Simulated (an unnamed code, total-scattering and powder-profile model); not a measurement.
# The PDF of Be5Ga3

Space group Cmmm (no. 65), a = 7.1344 Å, b = 7.2853 Å, c = 3.6125 Å.

| site | atom | x | y | z |
| --- | --- | --- | --- | --- |
| 4j | Ga | 1/2 | 0.2716 | 1/2 |
| 2b | Ga | 1/2 | 0 | 0 |
| 4h | Be | 0.7548 | 0 | 1/2 |
| 4e | Be | 1/4 | 3/4 | 0 |
| 2a | Be | 0 | 0 | 0 |

A made-up structure: cell and coordinates come from a PBE relaxation of a made-up starting structure.

Simulated PDF in the usual small-box form: Gaussian pair peaks weighted by bi bj/⟨b⟩² (atomic numbers for X-rays), the baseline −4πρ₀r, resolution damping and a Fourier cut at Qmax. Settings: neutron weights, Uiso Ga 0.0104, Be 0.017 Å², Qmax 25 Å⁻¹, Qdamp 0.006 Å⁻¹, Qbroad 0.01 Å⁻¹, δ₂ 1 Å², r up to 20.0 Å.

Predict G(r) up to 20 Å.

| maximum (Å) | G (Å⁻²) | heaviest pairs near it |
| --- | --- | --- |
| 2.55 | 8.0 | Ga–Be 2.415 to 2.562 Å, 8 per Ga on average; Be–Be 2.515 to 2.565 Å, 6.4 per Be on average |
| 3.59 | -0.2 | Be–Be 3.499 to 3.641 Å, 5.2 per Be on average; Ga–Ga 3.581 to 3.612 Å, 3.3 per Ga on average; Ga–Be 3.567 to 3.643 Å, 1.3 per Ga on average |

Weights bi bj/⟨b⟩² an atom pair: Ga–Ga 0.92, Ga–Be 0.98, Be–Be 1.05.

Further pairs under 3.3 Å, not among the heaviest above: Ga–Ga 2.679 Å, 2.7 per Ga; Ga–Be 2.687 Å, 1.3 per Ga.

Maxima of clear prominence from the shortest distance on, r in Å (G in Å⁻²): 2.55 (8.0), 3.59 (-0.2), 4.41 (7.2), 5.09 (-0.1), 5.69 (3.1), 6.74 (8.4), 7.66 (2.4), 9.16 (7.8), 9.88 (0.0), 11.09 (4.9), 13.27 (6.0), 14.69 (3.0), 15.48 (4.1), 16.75 (4.5), 17.77 (0.7), 18.86 (1.8), 19.38 (1.5).

Cost of the run (unnamed code, cell relaxation, PBE, Be5Ga3, 8 atoms, k-mesh 6×6×7, cutoff 420 eV): 19 s of wall time on 4 threads of Intel Xeon at 2.60GHz (Ice Lake), shared host.

[A formula made up here can match a known compound.]
